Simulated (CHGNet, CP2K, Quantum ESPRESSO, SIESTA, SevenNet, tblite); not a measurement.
# Counterpoise by hand: twisted 2H-MoS2/Janus WSSe monolayer on bilayer, 38.21° (63 atoms), CP2K double zeta, PBE+D3(BJ)

The cell holds 63 atoms (14 Mo, 35 S, 7 W and 7 Se). Recipe: 2H-MoS2 (a = 3.16 Å) under Janus WSSe (a = 3.22 Å), monolayer on bilayer, commensurate cell of 7 unit cells a layer, twist 38.21 deg, both strained to the mean lattice constant; facing planes 3.22, 3.18 Å apart; 14 Å of vacuum; layers as built, displaced by a Gaussian of 0.01 Å.

Calculated with CP2K 2026.2: PBE+D3(BJ); DZVP-MOLOPT-SR, GTH-PBE potentials, 600 Ry; k-points Γ. All runs use one cell and frozen positions; the face is 61.69 Å².

```
                                              run  free energy (eV)
                                       whole cell        -50593.144
                                 lower part alone        -33828.385
                                 upper part alone        -16762.834
lower part, with the upper part's basis functions        -33828.636
upper part, with the lower part's basis functions        -16762.875
```

Task: Find the interaction energy per area with and without counterpoise, and the basis set superposition error of each part.

Worked:

Uncorrected: -50593.144 − (-33828.385) − (-16762.834) = -1.925 eV, or -31.2 meV/Å².

The added functions change the lower part by -33828.636 − (-33828.385) = -0.251 eV and the upper part by -16762.875 − (-16762.834) = -0.041 eV, both downwards, as a larger basis should.

Counterpoise: -50593.144 − (-33828.636) − (-16762.875) = -1.633 eV, or -26.5 meV/Å².

A plane-wave run of the same three cells (Quantum ESPRESSO, PBE+D3(BJ); plane waves, SSSP efficiency, 45/360 Ry; k-points Γ), whose basis doesn't follow the atoms, gives -1.653 eV, or -26.8 meV/Å². The uncorrected value lies 4.4 meV/Å² from it and the corrected one 0.3, on the other side.

Limits: the two programs also differ in potentials, and the geometry isn't a DFT minimum.

Wall times in the study that this comes from, which may hold more runs than are used here (PBE+D3(BJ), k-mesh 1×1×1), on shared hosts:

| program | run | formula | atoms | basis | hardware | runs | wall time |
| --- | --- | --- | --- | --- | --- | --- | --- |
| Quantum ESPRESSO's pw.x | SCF | Mo2WSeS5 | 63 | – | 4 MPI ranks of Arm Neoverse V1 | 1 | 9.5 min |
| Quantum ESPRESSO's pw.x | SCF | MoS2 | 42 | – | 4 MPI ranks of Arm Neoverse V1 | 1 | 3.2 min |
| Quantum ESPRESSO's pw.x | SCF | WSeS | 21 | – | 4 MPI ranks of Arm Neoverse V1 | 1 | 3.5 min |

[Logs are printed without paths, hosts, clocks, repeated set-up lines and the standing remarks that a program may print on its own settings, such as how far it seeks lower states.]

[Hosts, paths, dates, database ids (printed as entryN), source tags and the programs' standing remarks are cut or masked in the printed files.]

[This study's Quantum ESPRESSO runs used version 7.5.]
